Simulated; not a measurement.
# A ladder of settings on Janus WSSe, 2 layers (53 atoms), part 2 of 2

One fixed geometry of Janus WSSe, 2 layers (53 atoms) is solved on a ladder of settings. A setting counts as converged where the r.m.s. difference of forces stays under 1 % of the r.m.s. force.

Kohn-Sham DFT, PBE+D4, PAW (set soft_2, large core), plane waves.

The cell: 18 W, 17 S and 18 Se. Beside vacuum, support functions can miss their usual error bounds without a warning. The levels lack spin–orbit coupling.

So far. Step 5 (Support functions high): Forces differ from the reference by 0.69 meV/Å r.m.s., 0.13 % of their size, well within a tolerance of 1 %; the energy by -0.91 meV/atom. It took 2.8 min and 24 cycles; the reference's time can't be set against it, since the two runs asked for unlike analyses. Step 6 (Functional RPBE+D4): Forces differ from the reference by 27 meV/Å r.m.s., 5.1 % of their size; the gap by +0.014 eV.

### 9. Distances and neighbours

Bonds and neighbours are counted at the geometry of the runs.

Normalised to the volume that the atoms fill. g(r), total and by pair (bins of 0.2 Å):

| r (Å) | total | Se-Se | Se-W | Se-S | W-W | W-S | S-S |
| --- | --- | --- | --- | --- | --- | --- | --- |
| 2.20 | 0.05 | 0.00 | 0.00 | 0.00 | 0.00 | 0.23 | 0.00 |
| 2.40 | 3.80 | 0.00 | 6.60 | 0.00 | 0.00 | 10.50 | 0.00 |
| 2.60 | 0.72 | 0.00 | 3.15 | 0.00 | 0.00 | 0.00 | 0.00 |
| 2.80 | 0.00 | 0.00 | 0.00 | 0.00 | 0.00 | 0.00 | 0.00 |
| 3.00 | 0.08 | 0.71 | 0.00 | 0.00 | 0.00 | 0.00 | 0.00 |
| 3.20 | 4.60 | 11.41 | 0.00 | 2.96 | 12.11 | 0.00 | 12.07 |
| 3.40 | 0.00 | 0.00 | 0.00 | 0.00 | 0.00 | 0.00 | 0.00 |
| 3.60 | 0.00 | 0.00 | 0.00 | 0.00 | 0.00 | 0.00 | 0.00 |
| 3.80 | 0.09 | 0.00 | 0.00 | 0.00 | 0.00 | 0.39 | 0.00 |
| 4.00 | 1.61 | 0.00 | 3.73 | 0.00 | 0.00 | 3.47 | 0.00 |
| 4.20 | 0.00 | 0.00 | 0.00 | 0.00 | 0.00 | 0.00 | 0.00 |
| 4.40 | 0.86 | 0.00 | 0.00 | 3.96 | 0.00 | 0.00 | 0.00 |
| 4.60 | 1.11 | 0.00 | 0.00 | 5.10 | 0.00 | 0.00 | 0.00 |
| 4.80 | 0.00 | 0.00 | 0.00 | 0.00 | 0.00 | 0.00 | 0.00 |
| 5.00 | 1.60 | 0.00 | 2.75 | 0.00 | 0.00 | 4.45 | 0.00 |
| 5.20 | 1.02 | 0.00 | 3.05 | 0.00 | 0.00 | 1.44 | 0.00 |
| 5.40 | 1.17 | 3.45 | 0.00 | 0.00 | 3.45 | 0.00 | 3.61 |
| 5.60 | 0.18 | 0.58 | 0.00 | 0.00 | 0.58 | 0.00 | 0.41 |
| 5.80 | 0.01 | 0.00 | 0.06 | 0.00 | 0.00 | 0.00 | 0.00 |
| 6.00 | 0.26 | 0.00 | 0.79 | 0.00 | 0.00 | 0.35 | 0.00 |
| 6.20 | 0.52 | 1.20 | 0.00 | 0.21 | 1.14 | 0.51 | 0.95 |
| 6.40 | 1.76 | 2.32 | 0.00 | 4.37 | 2.38 | 0.00 | 2.55 |
| 6.60 | 0.07 | 0.00 | 0.07 | 0.00 | 0.00 | 0.24 | 0.00 |
| 6.80 | 1.67 | 0.00 | 3.87 | 0.00 | 0.00 | 3.54 | 0.00 |
| 7.00 | 0.62 | 0.00 | 0.00 | 2.63 | 0.00 | 0.22 | 0.00 |
| 7.20 | 1.01 | 2.35 | 0.00 | 1.04 | 2.37 | 0.00 | 2.34 |
| 7.40 | 0.39 | 0.00 | 0.70 | 0.00 | 0.00 | 1.06 | 0.00 |
| 7.60 | 0.09 | 0.00 | 0.37 | 0.00 | 0.00 | 0.02 | 0.00 |

Bonds by pair of elements; cutoffs follow the first minimum of g(r), held within bounds set by covalent radii, and pairs that aren't listed don't count as bonded:

| pair A-B | cutoff (Å) | bonds | mean length (Å) | spread (Å) | shortest (Å) | B about A | A about B |
| --- | --- | --- | --- | --- | --- | --- | --- |
| Se-W | 3.3 | 54 | 2.50 | 0.025 | 2.44 | 3 | 3 |
| W-S | 3.12 | 51 | 2.38 | 0.024 | 2.30 | 2.83 | 3 |

How many atoms have how many bonded neighbours:

| element | mean | 3 | 5 | 6 |
| --- | --- | --- | --- | --- |
| S | 3 | 17 | 0 | 0 |
| Se | 3 | 18 | 0 | 0 |
| W | 5.83 | 0 | 3 | 15 |

Bond angles (no mean is given where the spread exceeds 20°):

| angle | count | mean (°) | spread (°) |
| --- | --- | --- | --- |
| S-W-Se | 153 | - | - |
| Se-W-Se | 54 | 78.4 | 0.8 |
| W-Se-W | 54 | 78.4 | 0.7 |
| W-S-W | 51 | 83.3 | 0.9 |
| S-W-S | 48 | 83.3 | 0.8 |

Bond length by coordination (bonds to H left out):

| element | coordination | atoms | mean bond length (Å) |
| --- | --- | --- | --- |
| W | 5 | 3 | 2.45 |
| W | 6 | 15 | 2.44 |

First main peaks of g(r), for some of the pairs, lie near 3.15 Å (Se-Se), 2.49 Å (Se-W), 3.16 Å (W-W), 2.37 Å (W-S) and 3.15 Å (S-S). With the cutoffs above, all S atoms have 3, all Se atoms have 3 and 83 % of W atoms have 6 bonded neighbours.

The surroundings of W31, which has 5 bonded neighbours where the commonest count for W is 6, nearest first, numbered as they follow in the input and with coordinates relative to it.

| atom | x | y | z | distance (Å) | bonds | Löwdin charge (e) | Fx | Fy | Fz (eV/Å) |
| --- | --- | --- | --- | --- | --- | --- | --- | --- | --- |
| W31 | 0.00 | 0.00 | 0.00 | 0.00 | 5 | 0.41 | 0.09 | 1.47 | -0.10 |
| S32 | 1.57 | -0.91 | 1.50 | 2.36 | 3 | -0.10 | 0.16 | 0.56 | 0.93 |
| S49 | -1.58 | -0.87 | 1.54 | 2.37 | 3 | -0.09 | 0.47 | 0.02 | 0.88 |
| Se50 | -1.56 | -0.88 | -1.69 | 2.47 | 3 | -0.06 | 0.05 | -0.09 | -0.67 |
| Se33 | 1.57 | -0.93 | -1.69 | 2.49 | 3 | -0.08 | 0.10 | 0.71 | -0.61 |
| Se35 | -0.04 | 1.83 | -1.72 | 2.51 | 3 | -0.10 | 0.93 | -0.10 | -0.04 |
| W45 | -1.54 | -2.70 | 0.00 | 3.11 | 6 | 0.41 | -0.65 | -0.07 | 0.53 |
| W48 | -3.12 | 0.02 | 0.02 | 3.12 | 6 | 0.42 | -0.38 | 0.26 | -0.30 |
| W34 | -1.53 | 2.75 | -0.01 | 3.15 | 5 | 0.40 | 0.02 | -0.38 | 0.46 |
| W28 | 1.58 | -2.74 | -0.03 | 3.16 | 6 | 0.39 | 0.04 | 0.04 | 0.92 |
| W42 | 1.59 | 2.75 | -0.01 | 3.18 | 5 | 0.42 | -0.87 | -0.31 | -0.14 |
| W39 | 3.18 | 0.06 | 0.02 | 3.18 | 6 | 0.42 | -1.00 | -0.44 | 0.03 |

The column of bonds counts only the pairs Se-W within 3.30 Å, W-S within 3.12 Å; other neighbours, such as metal atoms beside each other in a compound, aren't counted, and periodic images can show an atom twice.

### 10. Results

* free energy per atom: -4692.8676 eV/atom
* r.m.s. force component: 0.5328 eV/Å
* gap (highest filled to lowest empty level): 1.069 eV
* wall time of the 5 DFT runs: 4.9 min

**Reading.** No finished run tests a higher cutoff or a denser k-mesh on its own, so convergence there is open. Of the numerical variants, support functions high (0.13 %) and cutoff 350 eV (0.30 %) stay within 1 % of the reference. Among the changes of functional, dispersion, potentials or spin set against this reference, functional RPBE+D4 moves the forces most, by 27 meV/Å r.m.s. (5.1 %). At 53 atoms the run with support functions high takes roughly 5.0 times the time of plane waves (whose run also made extra analyses, so the like-for-like ratio is larger), in 24 SCF cycles against 15. Differences between support functions and plane waves include what basis error the plane-wave run still has.

Between filled and empty levels lie 1.07 eV on the run's k-points; the mesh holds the band edges only if they fold onto it, so the gap at this level can be narrower or closed. With the cutoffs above, all S atoms have 3, all Se atoms have 3 and 83 % of W atoms have 6 bonded neighbours.

What to keep in mind: The geometry was built by rule, was displaced at random and isn't relaxed at this level: its force components are 0.53 eV/Å r.m.s. The slab bears a dipole and has periodic images along its normal, so a spurious field crosses the vacuum.

Measured cost of this study's runs, whether or not they are used above (W18Se18S17, 53 atoms, k-mesh 2×2×1), all on 8 threads of Intel Xeon Platinum 8488C (Sapphire Rapids), shared host:

| run | level | cutoff | runs | wall time |
| --- | --- | --- | --- | --- |
| SCF and DOS | PBE+D4 | 420 eV | 2 | 33 to 36 s each |
| SCF and DOS | PBE+D4 | 350 eV | 1 | 26 s |
| SCF | PBE+D4, high-accuracy support functions | 420 eV | 1 | 2.8 min |
| SCF and DOS | RPBE+D4 | 420 eV | 1 | 30 s |

[Hosts, paths, dates, database ids (printed as entryN), source tags and the programs' standing remarks are cut or masked in the printed files.]
